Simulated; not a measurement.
**A homologous series of junctions, from (CH2)3 chain with methyl sulfide ends, between Au (111) faces with adatoms**

Wanted: G and thermopower along the series, and a fit against length.

Main program and level: unnamed code; DFT PBE, plane waves, PAW; relaxation of a junction, electrodes held but for their tips, in the first sound run; inputs show where later runs differ.

## Step 1: Starting point

The cell holds 93 atoms: 74 Au, 2 S, 5 C and 12 H. Cell: a = 8.825 Å, b = 8.825 Å, c = 30.502 Å, α = 90.0°, β = 90.0°, γ = 60.0°. Electrodes: Au (111) 3x3 face with an adatom; the apex atoms were set 9.223 Å apart; the free molecule is CSCCCSC. Regions: lower lead, 37 atoms (37 Au); bridge, 19 atoms (2 S, 5 C and 12 H); upper lead, 37 atoms (37 Au). The structure is stacked along c, and the current runs across the ab planes.

## Step 2: Relaxation of the scattering region, 93 atoms, molecule alkane C3, methyl sulfide ends, units 3

The bridge and the electrodes' tips relax, while 72 atoms stay at the lead's spacing, so that the ends still repeat as a lead.

input.yaml reads:

```yaml
crystal:
  lattice:
    - [8.8246926292, 0.0, 0.0]
    - [4.4123463146, 7.6424079975, 0.0]
    - [0.0, 0.0, 30.5022640283]
  atoms:
    - { symbol: Au, position: [0.722222222, 0.722222222, 0.0] }
    - { symbol: Au, position: [0.722222222, 0.055555556, 0.0] }
    - { symbol: Au, position: [0.722222222, 0.388888889, 0.0] }
    - { symbol: Au, position: [0.055555556, 0.722222222, 0.0] }
    - { symbol: Au, position: [0.055555556, 0.055555556, 0.0] }
    - { symbol: Au, position: [0.055555556, 0.388888889, 0.0] }
    - { symbol: Au, position: [0.388888889, 0.722222222, 0.0] }
    - { symbol: Au, position: [0.388888889, 0.055555556, 0.0] }
    - { symbol: Au, position: [0.388888889, 0.388888889, 0.0] }
    - { symbol: Au, position: [0.833333333, 0.833333333, 0.078740946] }
    - { symbol: Au, position: [0.833333333, 0.166666667, 0.078740946] }
    - { symbol: Au, position: [0.833333333, 0.5, 0.078740946] }
    - { symbol: Au, position: [0.166666667, 0.833333333, 0.078740946] }
    - { symbol: Au, position: [0.166666667, 0.166666667, 0.078740946] }
    - { symbol: Au, position: [0.166666667, 0.5, 0.078740946] }
    - { symbol: Au, position: [0.5, 0.833333333, 0.078740946] }
    - { symbol: Au, position: [0.5, 0.166666667, 0.078740946] }
    - { symbol: Au, position: [0.5, 0.5, 0.078740946] }
    - { symbol: Au, position: [0.944444444, 0.944444444, 0.157481892] }
    - { symbol: Au, position: [0.944444444, 0.277777778, 0.157481892] }
    - { symbol: Au, position: [0.944444444, 0.611111111, 0.157481892] }
    - { symbol: Au, position: [0.277777778, 0.944444444, 0.157481892] }
    - { symbol: Au, position: [0.277777778, 0.277777778, 0.157481892] }
    - { symbol: Au, position: [0.277777778, 0.611111111, 0.157481892] }
    - { symbol: Au, position: [0.611111111, 0.944444444, 0.157481892] }
    - { symbol: Au, position: [0.611111111, 0.277777778, 0.157481892] }
    - { symbol: Au, position: [0.611111111, 0.611111111, 0.157481892] }
    - { symbol: Au, position: [0.055555556, 0.055555556, 0.236222838] }
    - { symbol: Au, position: [0.055555556, 0.388888889, 0.236222838] }
    - { symbol: Au, position: [0.055555556, 0.722222222, 0.236222838] }
[... 57 atom lines left out ...]
    - { symbol: Au, position: [0.944444444, 0.611111111, 0.921259054] }
    - { symbol: Au, position: [0.944444444, 0.944444444, 0.921259054] }
    - { symbol: Au, position: [0.944444444, 0.277777778, 0.921259054] }
    - { symbol: Au, position: [0.277777778, 0.611111111, 0.921259054] }
    - { symbol: Au, position: [0.277777778, 0.944444444, 0.921259054] }
    - { symbol: Au, position: [0.277777778, 0.277777778, 0.921259054] }
kpoints:
  mp_grid: { grid: [2, 2, 1] }
scf:
  occupations: { method: fermi_dirac, width: 0.1 }
hamiltonian:
  xc: pbe
relax:
  constraints:
    - { sites: [0, 1, 2, 3, 4, 5, 6, 7, 8, 9, 10, 11, 12, 13, 14, 15, 16, 17, 18, 19, 20, 21, 22, 23, 24, 25, 26, 27, 28, 29, 30, 31, 32, 33, 34, 35, 57, 58, 59, 60, 61, 62, 63, 64, 65, 66, 67, 68, 69, 70, 71, 72, 73, 74, 75, 76, 77, 78, 79, 80, 81, 82, 83, 84, 85, 86, 87, 88, 89, 90, 91, 92] }
  f_tol: 0.05
  max_steps: 35
```

On the command line:

```
$ dft run input.yaml --threads 16 --pin off --max-ram 61440MiB --backend cuda --events-out ev --progress --plain --runs-dir out --max-vram 78GiB
```

Numbers of over 12 decimals in the logs are rounded to 6 here.

The program printed:

```text
Engine: dft, aarch64-unknown-linux-gnu
Pseudopotentials: kind: paw
Pseudopotential: Au, paw, valence charge 19, recommended cutoff 420 eV (normal), Au.paw
Pseudopotential: S, paw, valence charge 6, recommended cutoff 420 eV (normal), S.paw
Pseudopotential: C, paw, valence charge 4, recommended cutoff 420 eV (normal), C.paw
Pseudopotential: H, paw, valence charge 1, recommended cutoff 420 eV (normal), H.paw
Functional definition: PBE
  parameter kappa = 0.804
  parameter beta = 0.066725
  exchange = pbe_x(kappa = kappa, mu = beta*pi^2/3)
  correlation = pbe_c(beta = beta)
[...]
Crystal: 93 atoms, lattice volume = 2057.131 Å³
Basis set: ecut = 420 eV, 40103 PW (Γ), exchange–correlation on 120×120×432 points (8 copies of the dense FFT grid, shifted against one another)
Bands: 870, of which v1, the nominal top of the filled ones, is band 725 counted from 1 (724 counted from 0)
Symmetry: 1 space group operations
Space group: P1 (ITA 1), of the structure as read, at distance tolerance 1.3e-4 Å
k-points: 4
Non-local potential: Au, projectors of the file, l = 0: 3, l = 1: 2, l = 2: 2, l = 3: 1
Non-local potential: S, projectors of the file, l = 0: 2, l = 1: 2, l = 2: 2
Non-local potential: C, projectors of the file, l = 0: 2, l = 1: 2, l = 2: 1
Non-local potential: H, projectors of the file, l = 0: 2, l = 1: 1
PAW form: soft (Blöchl's): semilocal exchange-correlation on the pseudo side does not see the compensation charge
PAW one-centre angular grid: Au, 590 points (default); XC on 64 Gauss nodes
PAW one-centre angular grid: S, 110 points (default); XC on 64 Gauss nodes
PAW one-centre angular grid: C, 110 points (default); XC on 64 Gauss nodes
PAW one-centre angular grid: H, 110 points (default); XC on 64 Gauss nodes
Initial density: superposition of atomic densities (neutral atoms: chi_scale 0, normalization atom), corrected by the library's trained network
Initial wavefunctions: pseudopotential atomic-orbital guess
[...]
Functional: x = pbe(κ = 0.804, μ = 0.219515), c = pbe(β = 0.066725)
SCF iter   1: F=—  HF=-976294.058614 eV  |F-HF|=—  |Δ(HF+E_count)|=         —  Δρ=3.49e-3  dr2=6.77e0  ethr=1.77e-3  ⟨swp⟩=6.0  Hψ=13346  notcnv=0  defer=26
preconditioner: auto → LDOS  [metal: Δε(μ)=0.120 eV  Ē_g=9.019 eV  σ=0.100 eV  W_gap=0.28  n_scr=600 (ndim 8)  ℏωp=24.0 eV  f_vac=0.273  D(μ)=39.42/eV (n_scr^D=240)  β→1.0]
SCF iter   2: F=—  HF=-976293.924647 eV  |F-HF|=—  |Δ(HF+E_count)|=   1.34e-1  Δρ=2.24e-3  dr2=1.92e-1  ethr=4.67e-4  ⟨swp⟩=2.0  Hψ=4072  notcnv=0  defer=396
[...]
SCF iter   7: F=-976293.905349 eV  HF=-976293.905369 eV  |F-HF|=1.99e-5  |Δ(HF+E_count)|=   2.03e-5  Δρ=1.55e-5  dr2=2.18e-5  ethr=4.31e-9  ⟨swp⟩=2.2  Hψ=10965  notcnv=0
SCF 1 converged in 7 iterations: F = -976293.905349 eV  dr2 = 2.18e-5
  greatest PAW one-centre occupation: 1.000 electrons in one spin orbital (limit 2), on the Au atom at site 61 (counted from 0), in its partial waves of l = 0
relax step   1: F+E_penalty+E_count = -976293.90534927 eV  Δ(F+E_penalty+E_count) = +0.000e0 eV  max|allowed force component| = 4.442e-1 eV/Å  Δτ_max = 0.0000 Å  (7 SCF iters, dr2 threshold 6.25e-5 eV, accepted)
[...]
preconditioner: auto → LDOS  [metal: Δε(μ)=0.110 eV  Ē_g=8.996 eV  σ=0.100 eV  W_gap=0.26  n_scr=600 (ndim 8)  ℏωp=24.0 eV  f_vac=0.274  D(μ)=37.40/eV (n_scr^D=214)  β→1.0]
[...]
SCF 2 converged in 6 iterations: F = -976293.970882 eV  dr2 = 5.66e-6
relax step   2: F+E_penalty+E_count = -976293.97088231 eV  Δ(F+E_penalty+E_count) = -6.553e-2 eV  max|allowed force component| = 6.360e-1 eV/Å  Δτ_max = 0.1937 Å  (6 SCF iters, dr2 threshold 1.23e-5 eV, accepted)
[...]
SCF 3 converged in 6 iterations: F = -976294.023066 eV  dr2 = 1.08e-6
relax step   3: F+E_penalty+E_count = -976294.02306589 eV  Δ(F+E_penalty+E_count) = -5.218e-2 eV  max|allowed force component| = 1.447e-1 eV/Å  Δτ_max = 0.0652 Å  (6 SCF iters, dr2 threshold 2.53e-5 eV, accepted)
[...]
relax step   4: F+E_penalty+E_count = -976293.90088579 eV  Δ(F+E_penalty+E_count) = +1.222e-1 eV  max|allowed force component| = 1.354e0 eV/Å  Δτ_max = 0.2000 Å  (8 SCF iters, rejected (line search))
[...]
relax step   5: F+E_penalty+E_count = -976294.03949516 eV  Δ(F+E_penalty+E_count) = -1.643e-2 eV  max|allowed force component| = 6.305e-2 eV/Å  Δτ_max = 0.0951 Å  (8 SCF iters, accepted)
[...]
relax step   6: F+E_penalty+E_count = -976294.04821841 eV  Δ(F+E_penalty+E_count) = -8.723e-3 eV  max|allowed force component| = 6.699e-2 eV/Å  Δτ_max = 0.0996 Å  (8 SCF iters, accepted)
[...]
relax step   7: F+E_penalty+E_count = -976294.05539038 eV  Δ(F+E_penalty+E_count) = -7.172e-3 eV  max|allowed force component| = 3.530e-2 eV/Å  Δτ_max = 0.1462 Å  (8 SCF iters, accepted)
[...]
relax step   8: F+E_penalty+E_count = -976294.05801142 eV  Δ(F+E_penalty+E_count) = -2.621e-3 eV  max|allowed force component| = 4.728e-2 eV/Å  Δτ_max = 0.1227 Å  (8 SCF iters, accepted)
[...]
relax step   9: F+E_penalty+E_count = -976294.05949343 eV  Δ(F+E_penalty+E_count) = -1.482e-3 eV  max|allowed force component| = 2.916e-2 eV/Å  Δτ_max = 0.0598 Å  (7 SCF iters, accepted)
[...]
SCF 10 converged in 7 iterations: F = -976294.061193 eV  dr2 = 9.16e-8
relax step  10: F+E_penalty+E_count = -976294.06119329 eV  Δ(F+E_penalty+E_count) = -1.700e-3 eV  max|allowed force component| = 2.356e-2 eV/Å  Δτ_max = 0.0869 Å  (7 SCF iters, accepted)
SCF converged after 7 iterations
[...]
- { symbol: Au, position: [0.722222, 0.055555556, 0.236223] }
    - { symbol: Au, position: [0.722222, 0.388889, 0.236223] }
    - { symbol: Au, position: [0.722222, 0.722222, 0.236223] }
    - { symbol: Au, position: [0.500053, 0.505726, 0.307172] }
    - { symbol: S, position: [0.442826, 0.398234, 0.372096] }
    - { symbol: C, position: [0.216726, 0.451832, 0.365304] }
    - { symbol: C, position: [0.426513, 0.531287, 0.419634] }
    - { symbol: C, position: [0.403376, 0.449888, 0.461408] }
    - { symbol: C, position: [0.425985, 0.532428, 0.503031] }
    - { symbol: S, position: [0.435039, 0.404192, 0.550940] }
    - { symbol: C, position: [0.205401, 0.472496, 0.558132] }
    - { symbol: H, position: [0.177055, 0.401897, 0.393328] }
    - { symbol: H, position: [0.130541, 0.593282, 0.361309] }
    - { symbol: H, position: [0.212593, 0.385592, 0.335244] }
    - { symbol: H, position: [0.551050, 0.531324, 0.419967] }
    - { symbol: H, position: [0.320836, 0.666386, 0.414198] }
    - { symbol: H, position: [0.274078, 0.460054, 0.461409] }
    - { symbol: H, position: [0.500979, 0.309508, 0.461553] }
    - { symbol: H, position: [0.552168, 0.529007, 0.503073] }
    - { symbol: H, position: [0.322332, 0.668899, 0.507764] }
    - { symbol: H, position: [0.159962, 0.427275, 0.530268] }
    - { symbol: H, position: [0.126714, 0.614727, 0.562146] }
    - { symbol: H, position: [0.197180, 0.409047, 0.588285] }
    - { symbol: Au, position: [0.507581, 0.507921, 0.614156] }
    - { symbol: Au, position: [0.277777778, 0.277778, 0.685036217] }
    - { symbol: Au, position: [0.277777778, 0.611111, 0.685036217] }
    - { symbol: Au, position: [0.277778, 0.944444, 0.685036217] }
    - { symbol: Au, position: [0.611111111, 0.277778, 0.685036217] }
    - { symbol: Au, position: [0.611111111, 0.611111, 0.685036217] }
    - { symbol: Au, position: [0.611111111, 0.944444, 0.685036217] }
    - { symbol: Au, position: [0.944444, 0.277778, 0.685036217] }
    - { symbol: Au, position: [0.944444, 0.611111, 0.685036217] }
    - { symbol: Au, position: [0.944444, 0.944444, 0.685036217] }
    - { symbol: Au, position: [0.388888889, 0.388889, 0.763777] }
    - { symbol: Au, position: [0.388889, 0.722222, 0.763777] }
    - { symbol: Au, position: [0.388888889, 0.055555556, 0.763777] }
    - { symbol: Au, position: [0.722222, 0.388889, 0.763777] }
    - { symbol: Au, position: [0.722222, 0.722222, 0.763777] }
    - { symbol: Au, position: [0.722222, 0.055555556, 0.763777] }
    - { symbol: Au, position: [0.055556, 0.388889, 0.763777] }
    - { symbol: Au, position: [0.055556, 0.722222, 0.763777] }
    - { symbol: Au, position: [0.055556, 0.055555556, 0.763777] }
    - { symbol: Au, position: [0.5, 0.5, 0.842518] }
    - { symbol: Au, position: [0.500000, 0.833333, 0.842518] }
    - { symbol: Au, position: [0.5, 0.166667, 0.842518] }
    - { symbol: Au, position: [0.833333, 0.5, 0.842518] }
    - { symbol: Au, position: [0.833333, 0.833333, 0.842518] }
    - { symbol: Au, position: [0.833333, 0.166667, 0.842518] }
    - { symbol: Au, position: [0.166666667, 0.5, 0.842518] }
    - { symbol: Au, position: [0.166666667, 0.833333, 0.842518] }
    - { symbol: Au, position: [0.166666667, 0.166667, 0.842518] }
    - { symbol: Au, position: [0.611111111, 0.611111, 0.921259] }
    - { symbol: Au, position: [0.611111111, 0.944444, 0.921259] }
    - { symbol: Au, position: [0.611111111, 0.277778, 0.921259] }
    - { symbol: Au, position: [0.944444, 0.611111, 0.921259] }
    - { symbol: Au, position: [0.944444, 0.944444, 0.921259] }
    - { symbol: Au, position: [0.944444, 0.277778, 0.921259] }
    - { symbol: Au, position: [0.277777778, 0.611111, 0.921259] }
    - { symbol: Au, position: [0.277778, 0.944444, 0.921259] }
    - { symbol: Au, position: [0.277777778, 0.277778, 0.921259] }
```

Elapsed: 18 s, on 1 × NVIDIA GB200 with 16 threads of Arm Neoverse V2, shared host; peak memory 1.8 GiB; 54 s of CPU time.

Relaxation path:

| step | energy less that of the first step (eV) | largest force component (eV/Å) |
| --- | --- | --- |
| 1 | 0.0000 | 0.4442 |
| 2 | -0.0655 | 0.6360 |
| 3 | -0.1177 | 0.1447 |
| 4 | 0.0045 | 1.3538 |
| 5 | -0.1341 | 0.0630 |
| 6 | -0.1429 | 0.0670 |
| 7 | -0.1500 | 0.0353 |
| 8 | -0.1527 | 0.0473 |
| 9 | -0.1541 | 0.0292 |
| 10 | -0.1558 | 0.0236 |

Relaxation step 4 was tried and not accepted.

The atoms that moved most (Å):

| atom | dx | dy | dz | length |
| --- | --- | --- | --- | --- |
| H48 | 0.062 | 0.671 | 0.001 | 0.673 |
| H52 | 0.061 | 0.653 | 0.053 | 0.658 |
| H51 | 0.186 | 0.518 | 0.028 | 0.551 |
| C42 | 0.047 | 0.523 | 0.040 | 0.526 |
| C41 | 0.107 | 0.505 | 0.024 | 0.517 |
| C40 | 0.047 | 0.514 | 0.003 | 0.516 |
| H53 | -0.095 | 0.485 | 0.147 | 0.515 |
| H49 | -0.119 | 0.465 | -0.126 | 0.497 |

This step gave:

```yaml
energy_at_zero_smearing: -976293.4618 eV
```

The largest force component on a free atom ends at 0.024 eV/Å, under the limit of 0.05. The apex atoms end 9.36 Å apart, and their nearest bridge atoms lie at 2.36 Å (Au–S) and 2.36 Å (Au–S).

(Part 1 of 3 ends here.)

[Logs are printed without paths, hosts, clocks, repeated set-up lines and the standing remarks that a program may print on its own settings, such as how far it seeks lower states.]

[Hosts, paths, dates, database ids (printed as entryN), source tags and the programs' standing remarks are cut or masked in the printed files.]
